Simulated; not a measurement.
# W(100) / 2 × (2 Mo(100), 2 W(100)) / W(100): do interface resistances add?, part 2 of 2

Do coherent reflections add up in W(100) / 2 × (2 Mo(100), 2 W(100)) / W(100)?

unnamed code; plane-wave DFT, PBE, PAW files; ballistic transport by layer matching (Landauer), zero bias.

So far. Step 4 (With 4 films, bilayers 4): The conductance of the junction is 8.5e14 S/m², 1.6 % under the 8.6e14 S/m² of the last finished run, within the error estimates, leads' steps apart, of 6.4 and 6.4 %. The estimate from the leads' steps, 14 %, is larger still.

## Step 5: With 5 films, bilayers 5

The stack now holds 5 films; the k-mesh follows the cell, and the energies span -0.27 to 0.27 eV.

System of this step: W(100) / 5 × (2 Mo(100), 2 W(100)) / W(100). The cell holds 28 atoms: 18 W and 10 Mo. Its edges and angles: a = 3.165 Å, b = 3.165 Å, c = 44.042 Å, α = 90.0°, β = 90.0°, γ = 90.0°. It derives from W and Mo. Regions: lead, 10 atoms (10 W); films, 18 atoms (10 Mo and 8 W). The structure is stacked along c, and the current runs across the ab planes.

input.yaml

```yaml
crystal:
  lattice:
    - [3.1648, 0.0, 0.0]
    - [0.0, 3.1648, 0.0]
    - [0.0, 0.0, 44.0416988909]
  atoms:
    - { symbol: W, position: [0.0, 0.0, 0.0179647929] }
    - { symbol: W, position: [0.5, 0.5, 0.0538943787] }
    - { symbol: W, position: [0.0, 0.0, 0.0898239646] }
    - { symbol: W, position: [0.5, 0.5, 0.1257535504] }
    - { symbol: W, position: [0.0, 0.0, 0.1616831362] }
    - { symbol: Mo, position: [0.5, 0.5, 0.1973113019] }
    - { symbol: Mo, position: [0.0, 0.0, 0.2326380474] }
    - { symbol: W, position: [0.5, 0.5, 0.2682662131] }
[... 16 atom lines left out ...]
    - { symbol: W, position: [0.0, 0.0, 0.8742464496] }
    - { symbol: W, position: [0.5, 0.5, 0.9101760354] }
    - { symbol: W, position: [0.0, 0.0, 0.9461056213] }
    - { symbol: W, position: [0.5, 0.5, 0.9820352071] }
kpoints:
  mp_grid: { grid: [12, 12, 1] }
hamiltonian:
  xc: pbe
scf:
  occupations: { method: fermi_dirac, width: 0.1 }
output:
  transmission:
    leads: [[0, 1]]
    kmesh: [24, 24]
    e_range: [-0.27, 0.27]
    de: 0.036
  write_potential: true
  write_density: true
  volumetric_format: npy
```

On the command line:

```bash
> dft run input.yaml --threads 4 --pin off --max-ram 8192MiB --backend cpu --events-out ev --progress --plain --runs-dir out
```

It took 4 min on 4 threads of Arm Neoverse V2, shared host; peak memory 3.3 GiB; 12 min of CPU time.

Numbers from this step:

| Quantity | Value |
| --- | --- |
| free energy | -236487.2259 eV |
| energy at zero smearing | -236487.0003 eV |
| Fermi energy | 22.13 eV |
| ballistic conductance of the lead | 9.55e14 S/m² |
| estimated errors of the lead's conductance | 0, 6.7, 1.6 % (band edges, k-mesh, distance from neutral) |
| lead conductance per cell | 1.234 G₀ |
| conductance of the junction | 8.39e14 S/m² |
| junction conductance per cell | 1.084 G₀ |
| estimated errors of the junction's conductance | 0.1, 0.3, 6.8, 0.5, 1.3 % (energy step, band edges, k-mesh, leads' steps, distance from neutral) |
| area resistance that the stack adds (contact term taken off, spin by spin) | 0.1452 fΩ m² |

Per spin. The transmission, zone mean by energy, zero at the Fermi level:

| energy (eV) | transmission, zone mean |
| --- | --- |
| -0.270 | 1.09 |
| -0.234 | 1.11 |
| -0.198 | 1.10 |
| -0.162 | 1.07 |
| -0.126 | 1.08 |
| -0.090 | 1.04 |
| -0.054 | 1.04 |
| -0.018 | 1.07 |
| 0.018 | 1.10 |
| 0.054 | 1.11 |
| 0.090 | 1.15 |
| 0.126 | 1.21 |
| 0.162 | 1.24 |
| 0.198 | 1.28 |
| 0.234 | 1.34 |
| 0.270 | 1.38 |

The conductance of the junction is 8.4e14 S/m², 1.4 % under the 8.5e14 S/m² of the last finished run, within the error estimates, leads' steps apart, of 6.4 and 6.8 %.

## Step 6: Cost and result by level

Times are for 4 threads of Arm Neoverse V2, shared host. The series side by side:

```
no.  bilayers  area resistance that the stack adds (contact term taken off, spin by spin) (fΩ m²)  conductance of the junction (S/m²)     time  memory (GiB)
  1         2                                                                              0.1008                             8.68e14  5.1 min           1.3
  2         3                                                                             0.09459                             8.65e14  2.5 min           1.9
  3         4                                                                              0.1421                             8.51e14  2.9 min           2.5
  4         5                                                                              0.1452                             8.39e14    4 min           3.3
```

## Step 7: With 3 films

The run is repeated with changed settings as a check of sensitivity.

This step: plane-wave DFT, PBE, PAW files; ballistic transport by layer matching (Landauer), zero bias; changed: kpoints.mp_grid.shift = [0.5, 0.5, 0.0], scf.mixing.algorithm = "anderson", scf.mixing.beta = 0.1.

System of this step: W(100) / 3 × (2 Mo(100), 2 W(100)) / W(100). The cell holds 20 atoms: 14 W and 6 Mo. Its edges and angles: a = 3.165 Å, b = 3.165 Å, c = 31.489 Å, α = 90.0°, β = 90.0°, γ = 90.0°. It derives from W and Mo. Regions: lead, 10 atoms (10 W); films, 10 atoms (6 Mo and 4 W). The structure is stacked along c, and the current runs across the ab planes.

input.yaml

```yaml
crystal:
  lattice:
    - [3.1648, 0.0, 0.0]
    - [0.0, 3.1648, 0.0]
    - [0.0, 0.0, 31.4886993345]
  atoms:
    - { symbol: W, position: [0.0, 0.0, 0.0251264745] }
    - { symbol: W, position: [0.5, 0.5, 0.0753794234] }
    - { symbol: W, position: [0.0, 0.0, 0.1256323724] }
    - { symbol: W, position: [0.5, 0.5, 0.1758853213] }
    - { symbol: W, position: [0.0, 0.0, 0.2261382703] }
    - { symbol: Mo, position: [0.5, 0.5, 0.2759696376] }
    - { symbol: Mo, position: [0.0, 0.0, 0.3253794234] }
    - { symbol: W, position: [0.5, 0.5, 0.3752107908] }
    - { symbol: W, position: [0.0, 0.0, 0.4254637397] }
    - { symbol: Mo, position: [0.5, 0.5, 0.4752951071] }
    - { symbol: Mo, position: [0.0, 0.0, 0.5247048929] }
    - { symbol: W, position: [0.5, 0.5, 0.5745362603] }
    - { symbol: W, position: [0.0, 0.0, 0.6247892092] }
    - { symbol: Mo, position: [0.5, 0.5, 0.6746205766] }
    - { symbol: Mo, position: [0.0, 0.0, 0.7240303624] }
    - { symbol: W, position: [0.5, 0.5, 0.7738617297] }
    - { symbol: W, position: [0.0, 0.0, 0.8241146787] }
    - { symbol: W, position: [0.5, 0.5, 0.8743676276] }
    - { symbol: W, position: [0.0, 0.0, 0.9246205766] }
    - { symbol: W, position: [0.5, 0.5, 0.9748735255] }
kpoints:
  mp_grid: { grid: [12, 12, 1], shift: [0.5, 0.5, 0.0] }
hamiltonian:
  xc: pbe
scf:
  occupations: { method: fermi_dirac, width: 0.1 }
  mixing: { algorithm: anderson, beta: 0.1 }
output:
  transmission:
    leads: [[0, 1]]
    kmesh: [24, 24]
    e_range: [-0.27, 0.27]
    de: 0.036
  write_potential: true
  write_density: true
  volumetric_format: npy
```

It took 2.7 min on 4 threads; peak memory 1.7 GiB.

This step gave:

```
free energy                                                                : -175123.7307 eV
energy at zero smearing                                                    : -175123.5514 eV
Fermi energy                                                               : 22.19 eV
step of the lead's potential                                               : 2.3 meV
ballistic conductance of the lead                                          : 9.48e14 S/m²
estimated errors of the lead's conductance                                 : 0, 6.7, 2.3 % (band edges, k-mesh, distance from neutral)
lead conductance per cell                                                  : 1.225 G₀
conductance of the junction                                                : 8.70e14 S/m²
junction conductance per cell                                              : 1.125 G₀
estimated errors of the junction's conductance                             : 0.4, 0.5, 6.5, 0.8, 1.7 % (energy step, band edges, k-mesh, leads' steps, distance from neutral)
area resistance that the stack adds (contact term taken off, spin by spin) : 0.09412 fΩ m²
```

Per spin. The transmission, zone mean by energy, zero at the Fermi level:

| energy (eV) | transmission, zone mean |
| --- | --- |
| -0.270 | 1.10 |
| -0.234 | 1.12 |
| -0.198 | 1.12 |
| -0.162 | 1.12 |
| -0.126 | 1.12 |
| -0.090 | 1.09 |
| -0.054 | 1.09 |
| -0.018 | 1.10 |
| 0.018 | 1.14 |
| 0.054 | 1.15 |
| 0.090 | 1.19 |
| 0.126 | 1.23 |
| 0.162 | 1.27 |
| 0.198 | 1.30 |
| 0.234 | 1.37 |
| 0.270 | 1.43 |

With the changed settings the conductance of the junction moves by 0.62 % from the earlier run's 8.6e14 S/m².

## Step 8: Summary of results

```json
{"area resistance, 2 films": "0.101 fΩ m²", "area resistance, 3 films": "0.0946 fΩ m²", "area resistance, 4 films": "0.142 fΩ m²", "area resistance, 5 films": "0.145 fΩ m²"}
```

The stack adds 0.10 fΩ m² with 2 films and 0.15 fΩ m² with 5. From 3 to 5 films it grows by 54 %, though no single step exceeds the two runs' error estimates together. The last film adds 0.0031 fΩ m², against 0.050 per film at the start: coherent reflections don't add like series resistors. Atoms sit on ideal sites and aren't relaxed. Spin-orbit coupling is left out, which matters for W. The program's estimate of the error from the leads' steps alone runs to 96 %, although the steps are small; only longer leads would test it. Mo(100) is stretched by 0.57 % in plane to fit W(100), at its own atomic volume.

[Logs are printed without paths, hosts, clocks, repeated set-up lines and the standing remarks that a program may print on its own settings, such as how far it seeks lower states.]

[Hosts, paths, dates, database ids (printed as entryN), source tags and the programs' standing remarks are cut or masked in the printed files.]
